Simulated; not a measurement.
## ScAs (model cell, started as CsCl type): phonon inputs changed

Aim: a phonon run on ScAs (model cell, started as CsCl type) at the usual settings, then tests of other inputs against it.

Main program and level: unnamed code; DFT PBE, scalar-relativistic, plane waves, PAW; PAW set soft_1.

The structure was built from a prototype and need not be the compound's stable phase.

### Step 1. The structure

Symmetry: Pm-3m, No. 221, cubic system. The conventional cell has a = 3.390 Å, b = 3.390 Å, c = 3.390 Å, α = 90.00°, β = 90.00°, γ = 90.00°. Sc has 8 As at 2.94 Å nearest. Nearest to As lie 8 Sc at 2.94 Å. Farther neighbours are not listed.

### Step 2. Linear response at the zone centre

The cell comes from relaxations at this level that are not shown. The zone centre comes first: it holds the modes that light can see, as far as symmetry allows. No field response is asked, since the mesh shows no gap.

Input file input.yaml:

```yaml
crystal:
  lattice:
    - [3.3902362257, 0.0, 0.0]
    - [0.0, 3.3902362257, 0.0]
    - [0.0, 0.0, 3.3902362257]
  atoms:
    - { symbol: Sc, position: [0.0, 0.0, 0.0] }
    - { symbol: As, position: [0.5, 0.5, 0.5] }
kpoints:
  mp_grid: { grid: [12, 12, 12] }
hamiltonian:
  xc: pbe
  pseudopotentials: { kind: paw, paw: { folder: soft_1 } }
scf:
  occupations: { method: methfessel_paxton, width: 0.2 }
output:
  eigenvalues: true
phonons:
  method: dfpt
```

Started as:

```console
$ dft run input.yaml --threads 4 --pin off --max-ram 10240MiB --backend cpu --events-out ev --progress --plain --runs-dir out
```

Numbers of over 12 decimals in the logs are rounded to 6 here.

What it wrote:

```text
Engine: dft, aarch64-unknown-linux-gnu
Pseudopotentials: kind: paw
Pseudopotential: Sc, paw, valence charge 11, recommended cutoff 420 eV (normal), soft_1/Sc.paw
Pseudopotential: As, paw, valence charge 15, recommended cutoff 420 eV (normal), soft_1/As.paw
Functional definition: PBE
  parameter kappa = 0.804
  parameter beta = 0.066725
  exchange = pbe_x(kappa = kappa, mu = beta*pi^2/3)
  correlation = pbe_c(beta = beta)
Crystal: 2 atoms, lattice volume = 38.966 Å³
Basis set: ecut = 420 eV, 751 PW (Γ), exchange–correlation on 48×48×48 points (8 copies of the dense FFT grid, shifted against one another)
Bands: 17, of which v1, the nominal top of the filled ones, is band 13 counted from 1 (12 counted from 0)
Symmetry: 48 space group operations
k-points: 196 of 1728 (irreducible under 8 space group operations, time reversal used)
Non-local potential: Sc, projectors of the file, l = 0: 3, l = 1: 2, l = 2: 3, l = 3: 1
Non-local potential: As, projectors of the file, l = 0: 2, l = 1: 2, l = 2: 3, l = 3: 1
PAW form: soft (Blöchl's): semilocal exchange-correlation on the pseudo side does not see the compensation charge
PAW one-centre angular grid: Sc, 590 points (default); XC on 64 Gauss nodes
PAW one-centre angular grid: As, 590 points (default); XC on 64 Gauss nodes
Initial density: superposition of atomic densities (chi_scale 0.1, normalization cell, long waves kept (reshape's long-wave potential 0.00 eV rms))
Initial wavefunctions: pseudopotential atomic-orbital guess
Functional: x = pbe(κ = 0.804, μ = 0.219515), c = pbe(β = 0.066725)
SCF iter   1: F=—  HF=-6994.049094 eV  |F-HF|=—  |Δ(HF+E_count)|=         —  Δρ=4.68e-2  dr2=1.43e0  ethr=3.10e-3  ⟨swp⟩=5.0  Hψ=13652  notcnv=0
preconditioner: auto → none  [metal: Δε(μ)=0.005 eV  Ē_g=5.938 eV  σ=0.200 eV  W_gap=0.02  n_scr=6 (ndim 8)  ℏωp=16.8 eV  f_vac=0.000  D(μ)=3.20/eV (n_scr^D=32)  sad-step TF]
SCF iter   2: F=—  HF=-6993.856385 eV  |F-HF|=—  |Δ(HF+E_count)|=   1.93e-1  S|Δr|=    0.00e0  Δρ=2.90e-2  dr2=5.68e-1  ethr=3.10e-3  ⟨swp⟩=2.0  Hψ=5493  notcnv=0
SCF iter   3: F=—  HF=-6993.742607 eV  |F-HF|=—  |Δ(HF+E_count)|=   1.14e-1  S|Δr|=    0.00e0  Δρ=2.92e-3  dr2=3.18e-3  ethr=2.18e-3  ⟨swp⟩=2.4  Hψ=5446  notcnv=0
SCF iter   4: F=—  HF=-6993.737785 eV  |F-HF|=—  |Δ(HF+E_count)|=   4.82e-3  S|Δr|=    0.00e0  Δρ=1.37e-3  dr2=4.96e-4  ethr=1.22e-5  ⟨swp⟩=2.0  Hψ=6154  notcnv=0
SCF iter   5: F=—  HF=-6993.738312 eV  |F-HF|=—  |Δ(HF+E_count)|=   5.27e-4  S|Δr|=    0.00e0  Δρ=5.05e-4  dr2=8.43e-5  ethr=1.91e-6  ⟨swp⟩=3.0  Hψ=6705  notcnv=0
SCF iter   6: F=—  HF=-6993.738270 eV  |F-HF|=—  |Δ(HF+E_count)|=   4.16e-5  S|Δr|=    0.00e0  Δρ=1.02e-4  dr2=2.69e-6  ethr=3.24e-7  ⟨swp⟩=2.0  Hψ=5934  notcnv=0
SCF iter   7: F=—  HF=-6993.738272 eV  |F-HF|=—  |Δ(HF+E_count)|=   2.21e-6  S|Δr|=    0.00e0  Δρ=8.41e-6  dr2=1.69e-8  ethr=1.03e-8  ⟨swp⟩=2.9  Hψ=6342  notcnv=0
SCF iter   8: F=—  HF=-6993.738272 eV  |F-HF|=—  |Δ(HF+E_count)|=   1.51e-9  S|Δr|=    0.00e0  Δρ=5.92e-7  dr2=1.09e-10  ethr=6.49e-11  ⟨swp⟩=2.9  Hψ=6207  notcnv=0
SCF iter   9: F=-6993.738272 eV  HF=-6993.738272 eV  |F-HF|=0.00e0  |Δ(HF+E_count)|=  8.73e-11  S|Δr|=    0.00e0  Δρ=2.76e-8  dr2=2.00e-13  ethr=1.00e-12  ⟨swp⟩=5.1  Hψ=14153  notcnv=0
the search or the solves at the SCF's close seem to have found levels that the self-consistency loop had missed (the run counts 2). By its estimate they hold under 1e-12 electrons; where the run keeps them, the occupations were computed again with them
SCF 1 converged in 9 iterations: F = -6993.738272 eV  dr2 = 2.00e-13
  greatest PAW one-centre occupation: 0.999 electrons in one spin orbital (limit 2), on the As atom at site 1 (counted from 0), in its partial waves of l = 2
DFPT response loops at Γ: preconditioner auto → Kerker (q_TF=auto, 2.550 Å⁻¹) (partly filled bands, converged f_vac=0.000); β = 1.00, the filter's whole step (`scf.mixing.beta` (0.50) is not read by the response loops under this deck's `scf.mixing.preconditioner`; to damp them name `kerker` or `kerker_dos`, under which they read `scf.mixing.beta`, and type it under 1.00, their step now; both keys bind the ground state too); Broyden in place of MSR1
SCF converged after 9 iterations
Stability not checked: this state was not tested for a lower state beside it, because cold or Methfessel-Paxton smearing, or corrected tetrahedra, fill the levels in a way that the test cannot read (fill_not_monotonic; see scf.lower_state_search)
Free energy (F): -6993.738272 eV
Harris-Foulkes:  -6993.738272 eV  (|F-HF|=0.00e0)
Internal energy: -6993.739837 eV  (E = F + TS)
E sigma→0 (E₀):  -6993.738664 eV
Entropy (-TS):   0.001565 eV (0.783 meV/atom)
Fermi energy:    11.942920 eV
--- Per-component energies (eV) ---
  E_band       = -347.852990
  E_kinetic    = 306.360574
  E_local      = -2544.623521  (includes V_loc(G=0)·N_el)
  E_nonlocal   = -250.652876
  E_hartree    = 1303.693462
  E_xc         = -157.453402
  E_vxc        = -180.915714  (∫ρ·V_xc dr)
  E_paw        = -3004.211860  (= ΣΔE_a)
  E_vpaw       = -285.408409  (= ΣTr[D̂ρ^β])
  E_aug_tail   = 0.000047  (compensation charges beyond the density's cutoff)
  E_ewald      = -2646.852261
  E_smearing   = 0.001565  (= −TS)
  E_closure    = 0.000000  (closes the sum)
  Σ components = -6993.738272   (vs F -6993.738272, Δ=0.00e0)
--- Band table (eV; the first three rows and the last of 196) ---
  k-point 0: bands = [... 9 lower, -0.4392, 11.2674, 11.2674, 12.3125, 12.3125, 12.3125, 14.3139, 14.3139]
  k-point 1: bands = [... 9 lower, -0.3642, 10.6998, 11.3103, 12.1928, 12.1928, 12.4652, 14.3250, 14.4899]
  k-point 2: bands = [... 9 lower, -0.1469, 9.5309, 11.4324, 11.9256, 11.9256, 12.8491, 14.3555, 14.9295]
  k-point 195: bands = [... 9 lower, 3.2478, 7.7583, 7.7583, 7.7583, 15.0178, 15.0178, 15.0178, 15.2683]
--- Phonons (Γ-DFPT): 2 representative perturbations + reference, on 196 of 1728 k-points (Σ response iterations 6) ---
  k mesh reduced under 8 symmetry operations, with k and −k counted as one. Each operation leaves every solved perturbation unchanged. A smaller set is not used because it would not reduce the number of displacements times k-points to solve
  ASR residual: 7.002e-6 → 0.000e0 eV/Å²; symmetrization residual: 4.086e-6 eV/Å²
  ASR residual per site (eV/Å²): 7.00e-6 7.56e-8
  Γ frequencies (cm⁻¹): 0.00 0.00 0.00 116.77 116.77 116.77
  non-analytic LO–TO correction: not included (Born effective charges unavailable; polar crystals: no LO–TO splitting at Γ)
```

The job ended after 7.4 s (4 threads of Arm Neoverse V2, shared host; peak memory 0.67 GiB).

Reading the cycles: dr2 is the Hartree energy of the density residual (eV), the measure of convergence; HF is the Harris–Foulkes estimate of the energy, which meets the free energy F at convergence.

Numbers from this step:

- volume per atom: 19.48 Å³
- gap on the k-mesh: 0 eV
- sum-rule residual before enforcement: 7.00e-6 eV/Å²
- point group: m-3m
- highest optical mode at the zone centre (no LO-TO term): 116.8 cm⁻¹
- lowest optical zone-centre mode: 116.8 cm⁻¹

Patterns of degenerate modes are one choice out of their space. The modes at Γ (shares of kinetic energy by element, %):

```tsv
mode	frequency (cm⁻¹)	symmetry	Sc %	As %
1	0.0	acoustic	38	62
2	0.0	acoustic	38	62
3	0.0	acoustic	38	62
4	116.8	T1u	62	38
5	116.8	T1u	62	38
6	116.8	T1u	62	38
```

Displacements in mode 4 (116.8 cm⁻¹), the largest set to 1:
```
Sc1  0.00  0.00  1.00
As2  0.00  0.00 -0.60
```

Before it was imposed, the acoustic sum rule was missed by 7.0e-6 eV/Å². Small misses are needed for a sound result but don't prove that mesh and cutoff are converged. The lowest optical mode is real, 117 cm⁻¹.

### Step 3. The dispersion

Stability and thermal properties need the whole zone. Linear response on a 4×4×4 q mesh gives force constants as far as a supercell of that size would.

Changes to input.yaml since step 2:

```diff
@@ -19 +19,8 @@
   method: dfpt
+  qmesh: [4, 4, 4]
+  temperatures: { t_max: 1000, t_step: 50 }
+  qpath:
+    path:
+      - [[0.0, 0.0, 0.0], [0.0, 0.5, 0.0], [0.5, 0.5, 0.0], [0.0, 0.0, 0.0], [0.5, 0.5, 0.5], [0.0, 0.5, 0.0]]
+      - [[0.5, 0.5, 0.5], [0.5, 0.5, 0.0]]
+    npoints: 10
```

What it wrote:

```text
[...]
Crystal: 2 atoms, lattice volume = 38.966 Å³
Basis set: ecut = 420 eV, 751 PW (Γ), exchange–correlation on 48×48×48 points (8 copies of the dense FFT grid, shifted against one another)
Bands: 17, of which v1, the nominal top of the filled ones, is band 13 counted from 1 (12 counted from 0)
Symmetry: 48 space group operations
k-points: 84 of 1728
[...]
SCF iter   1: F=—  HF=-6994.049105 eV  |F-HF|=—  |Δ(HF+E_count)|=         —  Δρ=4.68e-2  dr2=1.43e0  ethr=3.10e-3  ⟨swp⟩=5.0  Hψ=5850  notcnv=0
[...]
SCF iter   9: F=-6993.738272 eV  HF=-6993.738272 eV  |F-HF|=9.09e-13  |Δ(HF+E_count)|=  8.37e-11  S|Δr|=    0.00e0  Δρ=2.74e-8  dr2=1.99e-13  ethr=1.00e-12  ⟨swp⟩=5.1  Hψ=6054  notcnv=0
[...]
SCF 1 converged in 9 iterations: F = -6993.738272 eV  dr2 = 1.99e-13
[...]
iter 1 solved again at ethr=1.95e-8 eV; its pass at ethr=3.10e-3 eV (dr2=5.08e-6 eV) is discarded
SCF iter   1: F=—  HF=-6993.738271 eV  |F-HF|=—  |Δ(HF+E_count)|=         —  Δρ=3.39e-7  dr2=2.12e-11  ethr=1.95e-8  ⟨swp⟩=2.9  Hψ=9774  notcnv=0
eigensolver tolerance schedule: the retry pair's looser diagonalisation over-reported the residual by 240026.83 of it (diagonalisation noise at an unbounded share of the residual, at the tolerance the schedule requests for it); recorded, not acted on — ethr = c·dr2/N_el stays at c = 1.0e-1
[...]
SCF iter   2: F=—  HF=-6993.738272 eV  |F-HF|=—  |Δ(HF+E_count)|=   1.16e-6  S|Δr|=    0.00e0  Δρ=2.34e-7  dr2=1.26e-11  ethr=1.00e-12  ⟨swp⟩=2.8  Hψ=2831  notcnv=0
SCF iter   3: F=-6993.738272 eV  HF=-6993.738272 eV  |F-HF|=7.28e-12  |Δ(HF+E_count)|=  3.64e-12  S|Δr|=    0.00e0  Δρ=1.29e-7  dr2=3.55e-12  ethr=1.00e-12  ⟨swp⟩=2.5  Hψ=3226  notcnv=0
SCF 2 converged in 3 iterations: F = -6993.738272 eV  dr2 = 3.55e-12
phonons: the bands overlap, so this run is a metal and interpolates without the dipole-dipole term. If the crystal is really an insulator or semiconductor, its LO-TO splitting is missing
NSCF: frozen V_eff on 84 k-points
[...]
DFPT response loops at q = (0, 0, 0) (fractional): preconditioner auto → Kerker (q_TF=auto, 2.550 Å⁻¹) (partly filled bands, converged f_vac=0.000); β = 1.00, the filter's whole step (`scf.mixing.beta` (0.50) is not read by the response loops under this deck's `scf.mixing.preconditioner`; to damp them name `kerker` or `kerker_dos`, under which they read `scf.mixing.beta`, and type it under 1.00, their step now; both keys bind the ground state too); Broyden in place of MSR1
[...]
SCF converged after 9 iterations
[...]
Free energy (F): -6993.738272 eV
[...]
Internal energy: -6993.739837 eV  (E = F + TS)
E sigma→0 (E₀):  -6993.738664 eV
Entropy (-TS):   0.001565 eV (0.783 meV/atom)
Fermi energy:    11.942920 eV
[...]
--- Band table (eV; the first three rows and the last of 84) ---
  k-point 0: bands = [... 9 lower, -0.4392, 11.2674, 11.2674, 12.3125, 12.3125, 12.3125, 14.3139, 14.3139]
  k-point 1: bands = [... 9 lower, -0.3642, 10.6998, 11.3103, 12.1928, 12.1928, 12.4652, 14.3250, 14.4899]
  k-point 2: bands = [... 9 lower, -0.1469, 9.5309, 11.4324, 11.9256, 11.9256, 12.8491, 14.3555, 14.9295]
  k-point 83: bands = [... 9 lower, 3.2478, 7.7583, 7.7583, 7.7583, 15.0178, 15.0178, 15.0178, 15.2683]
--- Phonons (Γ-DFPT): 2 representative perturbations + reference (Σ response iterations 6) ---
  ASR residual: 1.250e-5 → 0.000e0 eV/Å²; symmetrization residual: 2.035e-6 eV/Å²
  ASR residual per site (eV/Å²): 1.25e-5 3.73e-6
  Γ frequencies (cm⁻¹): 0.00 0.00 0.00 116.77 116.77 116.77
--- Phonons (arbitrary-q DFPT): 10 irreducible q on the 4×4×4 mesh ---
  q = [0.0000, 0.0000, 0.0000] (star 1, of the zone-centre solve; hermiticity 2.89e-6, symmetrization 3.55e-11): -0.00 -0.00 0.00 116.77 116.77 116.77
  q = [0.0000, 0.0000, 0.2500] (star 6, 4 solved perturbations in 1848 linear systems a pass and spin channel, the states on 588 of 1728 k-point pairs; hermiticity 1.04e-6, symmetrization 2.09e-12): -94.59 -94.59 86.82 86.82 119.13 151.48
[...]
q = [0.0000, 0.2500, -0.5000] (star 12, 6 solved perturbations on 588 of 1728 k-point pairs; hermiticity 6.76e-7, symmetrization 5.73e-8): -103.44 27.87 89.01 103.07 153.55 200.51
[...]
sum rule: each row above includes the acoustic sum rule's correction from the zone centre's row sums; it moved no ω² by more than (0.27 cm⁻¹)²
  mesh force constants: q→R imaginary residual 2.79e-18; ASR residual 1.250e-5 → 0.000e0 eV/Å²; symmetrization residual 2.665e-15 eV/Å²
  interpolated dispersion: 62 rows × 6 modes
  density of states and harmonic sums: on the 20×20×20 q-mesh, interpolated from the force constants of a 4×4×4 supercell (no non-analytic term)
  largest difference from the sums on the solved wave vectors: F 5.67e-2 eV, S 8.28e-5 and C_V 2.61e-5 eV/K
  zero-point energy: 0.036722 eV/cell   skipped modes (ω ≤ 0): 320, of them read as no rigid motion or as one in doubt: 317 (1.099e0 modes/cell left out, lowest -139.42 cm⁻¹)   left out of the sums: 1.83e-1 of the cell's modes: C_V's classical limit lies that fraction below 3 k_B per atom; for a crystal, a wire or a layer, F and S can be off by more, and a phonons.interpolated_qmesh denser along its periods is the remedy for the sampling
```

It took 3.6 min on 4 threads; peak memory 1.9 GiB.

This step gave:

```yaml
sum_rule_residual_before_enforcement: 1.25e-5 eV/Å²
lowest_frequency_on_the_path: -139.4 cm⁻¹
highest_frequency_on_the_path_or_at_a_solved_wavevector: 201.6 cm⁻¹
lowest_mode_on_the_q_mesh_acoustic_modes_at_gamma_apart: -139.4 cm⁻¹
```

Frequencies (cm⁻¹) solved at each irreducible wavevector; negative means imaginary. Frequencies by wavevector, by row:

```tsv
q in reciprocal lattice units	star	mode 1	mode 2	mode 3	mode 4	mode 5	mode 6
0 0 0	1	0	0	0	116.8	116.8	116.8
0 0 0.25	6	-94.6	-94.6	86.8	86.8	119.1	151.5
0 0 -0.5	3	-139.4	-139.4	52	52	158.2	192.9
0 0.25 0.25	12	-97.3	84.6	88.7	98.7	120.8	172.1
0 0.25 -0.5	12	-103.4	27.9	89	103.1	153.6	200.5
0 -0.5 -0.5	3	-138.9	-104.3	79.6	79.6	199.4	199.4
0.25 0.25 0.25	8	75.8	75.8	101.5	137.6	145.5	145.5
0.25 0.25 -0.5	12	68.4	78.7	100.4	111.9	154.7	199.7
0.25 -0.5 -0.5	6	70.6	105.8	105.8	115.2	189.4	189.4
-0.5 -0.5 -0.5	1	114.8	114.8	114.8	174.9	174.9	174.9
```

Symmetry leaves 10 wavevectors to solve. The lowest mode among them, the acoustic zeros apart, lies at q = (0, 0, -0.5) and is imaginary, 139.4i cm⁻¹, so the energy falls along it.

### Step 4. Test: a path without a q mesh

The change under test: a path without a q mesh. Against the base run the input also has a cap on SCF iterations.

This step: DFT PBE, scalar-relativistic, plane waves, PAW.

input.yaml, the sections that differ from step 3:

```yaml
scf:
  occupations: { method: methfessel_paxton, width: 0.2 }
  max_iter: 70
phonons:
  method: dfpt
  qpath: { path: [[0, 0, 0], [0.5, 0, 0]], npoints: 10 }
# crystal, kpoints, hamiltonian, output: as in step 3
```

What it wrote:

```text
Error: invalid value for `phonons.qpath`: set with method: dfpt but no qmesh — the dispersion is interpolated from the force constants that qmesh's solves give; without qmesh the run has at most the zone centre's force constants, and it interpolates nothing from them; set qmesh ([4, 4, 4], say), the mesh of wave vectors that is solved, alongside qpath
```

Wall time 0.01 s (4 threads); peak memory 0.031 GiB.

The input was rejected at the start.

The program's message: “Error: invalid value for `phonons.qpath`: set with method: dfpt but no qmesh — the dispersion is interpolated from the force constants that qmesh's solves give; without qmesh the run has at most the z …”

The fault put into the input: a path without a q mesh.

(Continued in part 2 of 2.)

[Logs are printed without paths, hosts, clocks, repeated set-up lines and the standing remarks that a program may print on its own settings, such as how far it seeks lower states.]

[Hosts, paths, dates, database ids (printed as entryN), source tags and the programs' standing remarks are cut or masked in the printed files.]
